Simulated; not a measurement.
**MoS2/WS2 (heterobilayer): band gap by G0W0 on PBE**

How far does one-shot GW move the PBE gap of MoS2/WS2 (heterobilayer)?

Calculated with an electronic-structure code; PBE, then G0W0 on it, plane waves, PAW.

### Step 1. The starting structure

The cell holds 6 atoms: 1 Mo, 4 S and 1 W. Its edges and angles: a = 3.185 Å, b = 3.185 Å, c = 45.800 Å, α = 90.0°, β = 90.0°, γ = 120.0°. Regions: layer 1 (MoS2), 3 atoms (1 Mo and 2 S); layer 2 (WS2), 3 atoms (1 W and 2 S). Vacuum lies along c.

The start is a generated structure, not a measured one. At the settings of the band run the largest force is still 0.11 eV/Å. Spin-orbit coupling is left out unless a step names it. The default PAW set here is soft_2. Its files were made with PBE. The Coulomb interaction is cut off across the vacuum.

### Step 2. Relaxing the structure

The structure is relaxed first.

This step: DFT, PBE with D3(BJ) dispersion, plane waves, PAW.

File input.yaml:

```yaml
crystal:
  lattice:
    - [3.185, 0.0, 0.0]
    - [-1.5925, 2.7582909111, 0.0]
    - [0.0, 0.0, 45.8]
  atoms:
    - { symbol: Mo, position: [0.3333333333, 0.6666666667, 0.4329694323] }
    - { symbol: S, position: [0.6666666667, 0.3333333333, 0.4672489083] }
    - { symbol: S, position: [0.6666666667, 0.3333333333, 0.3986899563] }
    - { symbol: W, position: [0.0, 0.0, 0.5670305677] }
    - { symbol: S, position: [0.6666666667, 0.3333333333, 0.6013100437] }
    - { symbol: S, position: [0.6666666667, 0.3333333333, 0.5327510917] }
  periodic: [true, true, false]
kpoints:
  mp_grid: { grid: [9, 9, 1] }
hamiltonian:
  xc: pbe
  dispersion: d3bj
scf:
  occupations: { method: fermi_dirac, width: 0.02 }
relax:
  f_tol: 0.01
  max_steps: 100
  cell: {}
```

The run is started by

```sh
> dft run input.yaml --threads 3 --pin off --max-ram 64512MiB --backend cuda --events-out ev --progress --plain --runs-dir out --devices 1 --max-vram 24GiB  # rebuilt from the run's record
```

Numbers of over 12 decimals in the logs are rounded to 6 here.

Output:

```text
GPUs: using 1 of 1 available (devices: 1).
Engine: dft, x86_64-unknown-linux-gnu
Pseudopotentials: kind: paw
Pseudopotential: Mo, paw, valence charge 14, recommended cutoff 420 eV (normal), Mo.paw
Pseudopotential: S, paw, valence charge 6, recommended cutoff 420 eV (normal), S.paw
Pseudopotential: W, paw, valence charge 14, recommended cutoff 420 eV (normal), W.paw
Functional definition: PBE
  parameter kappa = 0.804
  parameter beta = 0.066725
  exchange = pbe_x(kappa = kappa, mu = beta*pi^2/3)
  correlation = pbe_c(beta = beta)
device memory: the entry about to start is reckoned to put 2.7 GiB on a device that reports 44.0 GiB free (of which the cap on the GPU budget leaves the run 24.0 GiB)
GPU FFT provider: cuFFT
GPU libraries: cuBLAS 13.8.2, cuFFT 12.4.0, cuSOLVER 12.3.4
Crystal: 6 atoms, lattice volume = 402.360 Å³
Basis set: ecut = 420 eV, 7917 PW (Γ), exchange–correlation on 48×48×640 points (8 copies of the dense FFT grid, shifted against one another)
Bands: 32, of which v1, the nominal top of the filled ones, is band 26 counted from 1 (25 counted from 0)
Symmetry: 6 space group operations
Space group: P3m1 (ITA 156), of the structure as read, at distance tolerance 7.4e-5 Å
k-points: 12 of 81 (time reversal used)
Non-local potential: Mo, projectors of the file, l = 0: 3, l = 1: 2, l = 2: 2, l = 3: 1
Non-local potential: S, projectors of the file, l = 0: 2, l = 1: 2, l = 2: 2
Non-local potential: W, projectors of the file, l = 0: 3, l = 1: 2, l = 2: 2, l = 3: 1
PAW form: soft (Blöchl's): semilocal exchange-correlation on the pseudo side does not see the compensation charge
PAW one-centre angular grid: Mo, 590 points (default); XC on 64 Gauss nodes
PAW one-centre angular grid: S, 110 points (default); XC on 64 Gauss nodes
PAW one-centre angular grid: W, 590 points (default); XC on 64 Gauss nodes
Initial density: superposition of atomic densities (neutral atoms: chi_scale 0, normalization atom), corrected by the library's trained network
Initial wavefunctions: pseudopotential atomic-orbital guess
GPU buffer pool allocated for 184320 grid points (all kernels)
GPU transforms: local potential and band sums: pruned to the plane-wave sphere, on 24×24×320
Functional: x = pbe(κ = 0.804, μ = 0.219515), c = pbe(β = 0.066725)
SCF iter   1: F=—  HF=-18956.185591 eV  |F-HF|=—  |Δ(HF+E_count)|=         —  Δρ=2.83e-3  dr2=3.44e-2  ethr=1.77e-3  ⟨swp⟩=16.7  Hψ=3155  notcnv=0
preconditioner: auto → Resta (q_TF=auto, 1.940 Å⁻¹)  ε∞=2.9  [insulator: Δε(μ)=1.064 eV  Ē_g=7.980 eV  σ=0.020 eV  W_gap=1.00  n_scr=28 (ndim 8)  ℏωp=11.1 eV  f_vac=0.716  D(μ)=0.00/eV (n_scr^D=0)  ε∞_Penn≈2.9  vacuum switching on, ρ_ref=4.6e-3 e/Å³]
SCF iter   2: F=—  HF=-18956.194757 eV  |F-HF|=—  |Δ(HF+E_count)|=   9.17e-3  Δρ=1.71e-3  dr2=1.61e-2  ethr=6.61e-5  ⟨swp⟩=4.7  Hψ=1135  notcnv=0  defer=12
SCF iter   3: F=—  HF=-18956.195877 eV  |F-HF|=—  |Δ(HF+E_count)|=   1.12e-3  Δρ=1.04e-3  dr2=3.40e-3  ethr=3.10e-5  ⟨swp⟩=3.5  Hψ=735  notcnv=0  defer=12
SCF iter   4: F=—  HF=-18956.198340 eV  |F-HF|=—  |Δ(HF+E_count)|=   2.46e-3  Δρ=5.45e-4  dr2=3.74e-3  ethr=6.54e-6  ⟨swp⟩=3.3  Hψ=805  notcnv=0  defer=12
SCF iter   5: F=—  HF=-18956.198351 eV  |F-HF|=—  |Δ(HF+E_count)|=   1.11e-5  Δρ=1.55e-4  dr2=1.36e-4  ethr=6.54e-6  ⟨swp⟩=3.2  Hψ=680  notcnv=0  defer=12
SCF iter   6: F=—  HF=-18956.198350 eV  |F-HF|=—  |Δ(HF+E_count)|=   1.33e-6  Δρ=6.75e-5  dr2=6.81e-5  ethr=2.61e-7  ⟨swp⟩=3.2  Hψ=945  notcnv=0  defer=12
SCF iter   7: F=—  HF=-18956.198312 eV  |F-HF|=—  |Δ(HF+E_count)|=   3.78e-5  Δρ=3.58e-5  dr2=1.46e-5  ethr=1.31e-7  ⟨swp⟩=2.7  Hψ=599  notcnv=0  defer=12
SCF iter   8: F=—  HF=-18956.198311 eV  |F-HF|=—  |Δ(HF+E_count)|=   9.84e-7  Δρ=1.15e-5  dr2=8.01e-7  ethr=2.82e-8  ⟨swp⟩=3.0  Hψ=684  notcnv=0  defer=12
SCF iter   9: F=—  HF=-18956.198312 eV  |F-HF|=—  |Δ(HF+E_count)|=   5.96e-7  Δρ=9.19e-6  dr2=9.30e-7  ethr=1.54e-9  ⟨swp⟩=3.2  Hψ=850  notcnv=0  defer=12
SCF iter  10: F=-18956.198311 eV  HF=-18956.198312 eV  |F-HF|=6.81e-8  |Δ(HF+E_count)|=   1.05e-7  Δρ=2.06e-6  dr2=8.36e-8  ethr=1.92e-10  ⟨swp⟩=6.0  Hψ=2180  notcnv=0
SCF 1 converged in 10 iterations: F = -18956.198311 eV  dr2 = 8.36e-8
  greatest PAW one-centre occupation: 1.000 electrons in one spin orbital (limit 2), on the W atom at site 3 (counted from 0), in its partial waves of l = 0
relax step   1: F+E_penalty+E_count = -18956.19831149 eV  Δ(F+E_penalty+E_count) = +0.000e0 eV  max|allowed force component| = 7.202e-1 eV/Å  Δτ_max = 0.0000 Å  P = -3.908 N/m  Ω = 402.360 Å³  fix = [c, alpha, beta]  reactions: c -0.000 N/m  (10 SCF iters, dr2 threshold 1.00e-7 eV, accepted)
[...]
relax step   2: F+E_penalty+E_count = -18956.30452768 eV  Δ(F+E_penalty+E_count) = -1.062e-1 eV  max|allowed force component| = 2.384e-1 eV/Å  Δτ_max = 0.1946 Å  P = +0.456 N/m  Ω = 395.656 Å³  energy of the carried Pulay correction = +2.539e-4 eV  fix = [c, alpha, beta]  reactions: c +0.000 N/m  (10 SCF iters, dr2 threshold 6.00e-7 eV, accepted)
[...]
relax step   3: F+E_penalty+E_count = -18956.30572529 eV  Δ(F+E_penalty+E_count) = -1.198e-3 eV  max|allowed force component| = 3.675e-1 eV/Å  Δτ_max = 0.1195 Å  P = -0.632 N/m  Ω = 393.844 Å³  energy of the carried Pulay correction = +3.232e-4 eV  fix = [c, alpha, beta]  reactions: c -0.000 N/m  (10 SCF iters, dr2 threshold 6.00e-7 eV, accepted)
[...]
relax step   4: F+E_penalty+E_count = -18956.31351089 eV  Δ(F+E_penalty+E_count) = -7.786e-3 eV  max|allowed force component| = 1.017e-2 eV/Å  Δτ_max = 0.0309 Å  P = +0.044 N/m  Ω = 394.642 Å³  energy of the carried Pulay correction = +2.926e-4 eV  fix = [c, alpha, beta]  reactions: c +0.000 N/m  (8 SCF iters, dr2 threshold 6.00e-7 eV, accepted)
[...]
relax step   5: F+E_penalty+E_count = -18956.31354851 eV  Δ(F+E_penalty+E_count) = -3.763e-5 eV  max|allowed force component| = 1.222e-3 eV/Å  Δτ_max = 0.0052 Å  P = -0.002 N/m  Ω = 394.701 Å³  energy of the carried Pulay correction = +2.904e-4 eV  fix = [c, alpha, beta]  reactions: c -0.000 N/m  (10 SCF iters, dr2 threshold 6.47e-9 eV, accepted)
[...]
relax step   6: F+E_penalty+E_count = -18956.31326282 eV  Δ(F+E_penalty+E_count) = +2.857e-4 eV  max|allowed force component| = 1.271e-3 eV/Å  Δτ_max = 0.0000 Å  P = -0.002 N/m  Ω = 394.701 Å³  fix = [c, alpha, beta]  reactions: c -0.000 N/m  stress off target by 2.18e-3 N/m on what of the cell is left free  SCF on the basis re-selected at this cell (its energy is not comparable with the rows above)  (8 SCF iters)
basis re-selected at this cell: Δ(F+E_penalty+E_count) = +2.857e-4 eV, ΔP = -0.000 N/m vs the last step (what re-selecting the basis moved, of the pressure what is left beyond the Pulay correction that the steps carried, after the strain that the cell walked since its last selection, with what the two solves' SCF thresholds leave and, on support functions, any second-order correction that the steps lacked; it is no m [...]
SCF converged after 8 iterations
Free energy (F): -18956.313263 eV
Harris-Foulkes:  -18956.313263 eV  (|F-HF|=9.82e-11)
Internal energy: -18956.313263 eV  (E = F + TS)
E sigma→0 (E₀):  -18956.313263 eV
Fermi energy:    -4.864492 eV
--- Per-component energies (eV) ---
  E_band       = -1198.226958
  E_kinetic    = 1323.184955
  E_local      = -213831.224157  (includes V_loc(G=0)·N_el)
  E_nonlocal   = 256.528933
  E_hartree    = 106081.078574
  E_xc         = -840.954502
  E_vxc        = -820.386761  (∫ρ·V_xc dr)
  E_paw        = -14164.707266  (= ΣΔE_a)
  E_vpaw       = -288.486900  (= ΣTr[D̂ρ^β])
  E_aug_tail   = -0.000024  (compensation charges beyond the density's cutoff)
  E_ewald      = 102221.903529
  E_disp       = -2.123306  (pairwise vdW)
  E_smearing   = -0.000000  (= −TS)
  E_closure    = 0.000000  (closes the sum)
  Σ components = -18956.313263   (vs F -18956.313263, Δ=0.00e0)
--- Forces (eV/Å), atoms counted from 1 ---
  atom   1  Mo     0.00000000    -0.00000000    -0.00059099
  atom   2  S      0.00000000    -0.00000000     0.00127082
  atom   3  S      0.00000000    -0.00000000     0.00083934
  atom   4  W      0.00000000    -0.00000000     0.00055826
  atom   5  S      0.00000000     0.00000000    -0.00107761
  atom   6  S      0.00000000    -0.00000000    -0.00100012
  max |Σ_I F_I| component: 2.98e-7 eV/Å
--- 2D stress c σ (N/m, compression-positive) ---
       -0.002178       0.000000      -0.000000
        0.000000      -0.002178      -0.000000
       -0.000000      -0.000000      -0.000000
  P = ½ c Tr σ = -0.0022 N/m
--- Band table (eV; the first three rows and the last of 12) ---
[... rows of the band table ...]
--- Relaxed structure (5 steps of the walk, 5 accepted, 1 SCFs on fresh bases) ---
  F+E_penalty+E_count = -18956.31326282 eV   max|allowed force component| = 1.271e-3 eV/Å   (the final SCF, on the basis selected at the relaxed cell)
  cell:  # Å, volume = 394.7014 Å³
    - [3.154542, -1.1271783273795275e-18, 0]
    - [-1.577271, 2.731913, 0]
    - [0, 0, 45.8]
  atoms:
    - { symbol: Mo, position: [0.333333, 0.666667, 0.427539] }
    - { symbol: S, position: [0.666667, 0.333333, 0.461716] }
    - { symbol: S, position: [0.666667, 0.333333, 0.393323] }
    - { symbol: W, position: [9.571843703311029e-18, -8.635067969019559e-17, 0.572461] }
    - { symbol: S, position: [0.666667, 0.333333, 0.606910] }
    - { symbol: S, position: [0.666667, 0.333333, 0.538052] }
```

It took 12 s on 1 × NVIDIA H100 80GB HBM3 (shared by 3 runs) with 3 threads of AMD EPYC 7R13 (Zen 3), shared host; peak memory 1.1 GiB.

Relaxation path:

```tsv
step	energy less that of the first step (eV)	largest force component (eV/Å)	volume (Å³)
1	0.0000	0.7202	402.36
2	-0.1062	0.2384	395.66
3	-0.1074	0.3675	393.84
4	-0.1152	0.0102	394.64
5	-0.1152	0.0012	394.70
6*	-0.1150	0.0013	394.70
```

Relaxation steps marked * repeat the geometry before them on a plane-wave basis chosen anew for their cell, so energy and pressure can jump there.

Forces are held to the 6 operations that the run works with; a distortion that breaks them can't arise in this run.

```tsv
cell as run	before	after	change
a (Å)	3.185	3.155	-1.0 %
b (Å)	3.185	3.155	-1.0 %
```

The atoms that moved most (Å, along periodic axes as changes of fractional coordinates times the final cell, across vacuum about the mean position):

```tsv
atom	dx	dy	dz	length
S5	0.000	0.000	0.256	0.256
S2	0.000	0.000	-0.253	0.253
W4	0.000	0.000	0.249	0.249
Mo1	0.000	0.000	-0.249	0.249
S3	0.000	0.000	-0.246	0.246
S6	0.000	0.000	0.243	0.243
```

Final coordinates:

```xyz
6
Lattice="3.1545 0.0000 0.0000 -1.5773 2.7319 0.0000 0.0000 0.0000 45.8000" Properties=species:S:1:pos:R:3
Mo    0.0000    1.8213   19.5813
S     1.5773    0.9106   21.1466
S     1.5773    0.9106   18.0142
W     0.0000    0.0000   26.2187
S     1.5773    0.9106   27.7965
S     1.5773    0.9106   24.6428
```

The program's warnings for this run: band table not solved further.

### Step 3. Bands along the symmetry lines

Levels along a band path and on the mesh show where this functional puts the band edges.

This step: DFT, PBE, plane waves, PAW.

The cell differs from the one that the last finished run ended in (c 45.800 → 42.800 Å).

File input.yaml:

```yaml
crystal:
  lattice:
    - [3.1545418407, 0.0, 0.0]
    - [-1.5772709203, 2.7319133713, 0.0]
    - [0.0, 0.0, 42.8]
  atoms:
    - { symbol: Mo, position: [0.3333333333, 0.6666666667, 0.4223355719] }
    - { symbol: S, position: [0.6666666667, 0.3333333333, 0.4589079125] }
    - { symbol: S, position: [0.6666666667, 0.3333333333, 0.3857211132] }
    - { symbol: W, position: [0.0, 0.0, 0.5774157734] }
    - { symbol: S, position: [0.6666666667, 0.3333333333, 0.6142788868] }
    - { symbol: S, position: [0.6666666667, 0.3333333333, 0.5405943044] }
  periodic: [true, true, false]
kpoints:
  mp_grid: { grid: [9, 9, 1] }
  band_path:
    path:
      - [0, 0, 0]
      - [0.5, 0, 0]
      - [0.3333333333333, 0.3333333333333, 0]
      - [0, 0, 0]
    npoints: 6
hamiltonian:
  xc: pbe
scf:
  occupations: { method: fermi_dirac, width: 0.02 }
  n_extra_bands: 6
output:
  eigenvalues: true
  forces: true
  stress: true
  write_density: true
  write_potential: true
  elf: true
  volumetric_format: npy
```

Output:

```text
[...]
GPUs: using 1 of 1 available (devices: 1).
[...]
GPU FFT provider: cuFFT
GPU libraries: cuBLAS 13.8.2, cuFFT 12.4.0, cuSOLVER 12.3.4
Crystal: 6 atoms, lattice volume = 368.848 Å³
Basis set: ecut = 420 eV, 7127 PW (Γ), exchange–correlation on 48×48×576 points (8 copies of the dense FFT grid, shifted against one another)
Bands: 32, of which v1, the nominal top of the filled ones, is band 26 counted from 1 (25 counted from 0)
Symmetry: 6 space group operations
[...]
k-points: 12 of 81 (time reversal used)
[...]
GPU buffer pool allocated for 165888 grid points (all kernels)
[...]
SCF iter   1: F=—  HF=-18954.179643 eV  |F-HF|=—  |Δ(HF+E_count)|=         —  Δρ=3.15e-3  dr2=6.08e-2  ethr=1.77e-3  ⟨swp⟩=17.3  Hψ=3172  notcnv=0
[...]
SCF iter  10: F=-18954.189957 eV  HF=-18954.189957 eV  |F-HF|=5.74e-9  |Δ(HF+E_count)|=   2.51e-8  Δρ=2.00e-6  dr2=2.61e-8  ethr=1.92e-10  ⟨swp⟩=21.2  Hψ=5191  notcnv=0
SCF 1 converged in 10 iterations: F = -18954.189957 eV  dr2 = 2.61e-8
[...]
NSCF: frozen V_eff on 19 k-points, pencils in batches of 32, up to order 144
SCF converged after 10 iterations
Free energy (F): -18954.189957 eV
[...]
Internal energy: -18954.189957 eV  (E = F + TS)
E sigma→0 (E₀):  -18954.189957 eV
Fermi energy:    -4.864632 eV
[...]
--- Forces (eV/Å), atoms counted from 1 ---
  atom   1  Mo    -0.00000000    -0.00000000    -0.05471308
  atom   2  S     -0.00000000    -0.00000000     0.00655897
  atom   3  S     -0.00000000    -0.00000000    -0.11270267
  atom   4  W     -0.00000000    -0.00000000     0.05762795
  atom   5  S      0.00000000     0.00000000     0.10859458
  atom   6  S      0.00000000     0.00000000    -0.00537680
  max |Σ_I F_I| component: 1.11e-5 eV/Å
--- 2D stress c σ (N/m, compression-positive) ---
        4.119453       0.000000       0.000000
        0.000000       4.119453       0.000000
        0.000000       0.000000       0.000000
  P = ½ c Tr σ = 4.1195 N/m
--- Band table (eV; the first three rows and the last of 12) ---
[... rows of the band table ...]
```

Wall time 4 s (1 × NVIDIA H100 80GB HBM3 (shared by 3 runs) with 3 threads); peak memory 1.1 GiB.

The column dr2 measures how far the density is from self-consistency, as an energy; F and HF (Harris–Foulkes) agree once it is small.

This step gave:

- filled bands: 26
- gap: 1.429 eV
- valence top at: Γ
- conduction bottom at: K
- least direct gap: 1.551 eV
- cell height: 42.8 Å
- thickness between outer atoms: 9.782 Å
- ionisation potential (top face): 5.563 eV
- electron affinity (top face): 4.134 eV

Over mesh and path the gap is 1.429 eV, from k = Γ to k = (0.333, 0.333, 0.000). The least direct gap found is 1.551 eV, at k = (0.333, 0.333, 0.000).

The electronic bands at the labelled points (eV, zero at the top of the highest nominally filled band):

```tsv
point	band 23	band 24	band 25	band 26	band 27	band 28	band 29	band 30
Γ	-1.68	-1.68	-0.54	0.00	2.49	2.49	2.72	2.72
halfway	-1.98	-1.56	-1.12	-0.97	1.76	2.07	2.23	2.47
M	-1.33	-1.25	-1.13	-0.91	2.00	2.49	2.85	3.23
halfway	-2.44	-2.12	-0.65	-0.55	1.88	2.51	2.79	3.15
K	-2.75	-2.34	-0.34	-0.12	1.43	1.82	2.68	3.14
halfway	-1.63	-1.29	-1.14	-0.96	1.53	1.89	2.21	2.38
Γ	-1.68	-1.68	-0.54	0.00	2.49	2.49	2.72	2.72
```

The electronic bands as a text plot (rows in eV):

```
    3.2 |                   ++++++++  +++++
    2.9 |               ++++++++    ++     ++++
    2.7 |+++++          ++++    ++++  +++++++++++++        ++++++
    2.4 |+++++++++++++++++++++++  ++++         ++++++++++++++++++
    2.1 |     ++++++++++++++++++++    ++   ++++++++++++++++
    1.8 |     ++++++++++          ++++  +++++++++++++++++++
    1.5 |                             +++++        ++++
    1.2 |
    0.9 |
    0.7 |
    0.4 |
    0.1 |**                                                    **
   -0.2 |  ***                        *****                ****
   -0.5 |*********                *************        **********
   -0.8 |     ****            ******       ********    ****
   -1.0 |         ***   ********               ************
   -1.3 |  *******   *********                     ****    ****
   -1.6 |***************      **               ******************
   -1.9 |*****    ******        **             ****        ******
   -2.2 |     *******   ****************   ****    ****
   -2.5 |                         ****  *******        ****
   -2.8 |                         **  *****    ****
   -3.0 |
   -3.3 |                           ***********
         Γ                   M           K                      Γ
```

ELF in the ca plane at fractional y = 0.333, with atoms of S within 0.2 Å of it. It is the smooth field of the valence electrons, not physical close to the nuclei.

Values, 5 rows by 16 columns, each cell a mean:
```
0.79 0.66 0.26 0.72 0.83 0.26 0.75 0.75 0.46 0.44 0.74 0.84 0.36 0.02 0.00 0.00
0.50 0.55 0.33 0.43 0.71 0.36 0.86 0.29 0.50 0.48 0.29 0.92 0.55 0.05 0.00 0.00
0.77 0.65 0.27 0.71 0.82 0.27 0.75 0.73 0.46 0.45 0.73 0.83 0.36 0.02 0.00 0.00
0.41 0.30 0.28 0.37 0.35 0.05 0.23 0.44 0.26 0.26 0.44 0.27 0.04 0.00 0.00 0.00
0.39 0.28 0.27 0.35 0.33 0.05 0.21 0.42 0.26 0.26 0.42 0.25 0.04 0.00 0.00 0.00
```
Columns run along c (16.0 Å, from fractional 0.37 to 0.75 of the cell), rows up along a (3.2 Å). Atoms in or near the plane, at fractional coordinates: S at (0.46, 0.67), S at (0.39, 0.67), S at (0.61, 0.67), S at (0.54, 0.67).

Electrostatic potential energy in the ca plane at fractional y = 0.333, with atoms of S within 0.2 Å of it. With pseudopotentials it is smooth inside the atoms' cores, unlike the true potential.

Ten even steps from '0' (-42 eV) to '9' (0 eV), each cell a mean:
```
99999999999999999974357777763468999985347777
99999999999999999840005888610027999850003788
99999999999999999820203888601106999840202788
99999999999999999840005888720027999850004788
99999999999999999985467777764579999986457777
99999999999999999998887655788899999999887655
99999999999999999999987534689999999999987533
99999999999999999998887656788899999998887655
```
Columns run along c (16.0 Å, from fractional 0.22 to 0.59 of the cell; values clipped at the 3rd and 97th percentile), rows up along a (3.2 Å). Atoms in or near the plane, at fractional coordinates: S at (0.46, 0.67), S at (0.39, 0.67), S at (0.54, 0.67).

[end of part 1 of 2]

[Paths, hosts, dates, memory and timing lines, banners, echoed tables and standing remarks are left out of the program output.]

[Logs are printed without paths, hosts, clocks, repeated set-up lines and the standing remarks that a program may print on its own settings, such as how far it seeks lower states.]

[Runs of the session that timed out or met a known fault of the program may be left out.]

[Cells called generated may have been cut or substituted from an entry of the Crystallography Open Database or the Materials Project.]

[Hosts, paths, dates, database ids (printed as entryN), source tags and the programs' standing remarks are cut or masked in the printed files.]
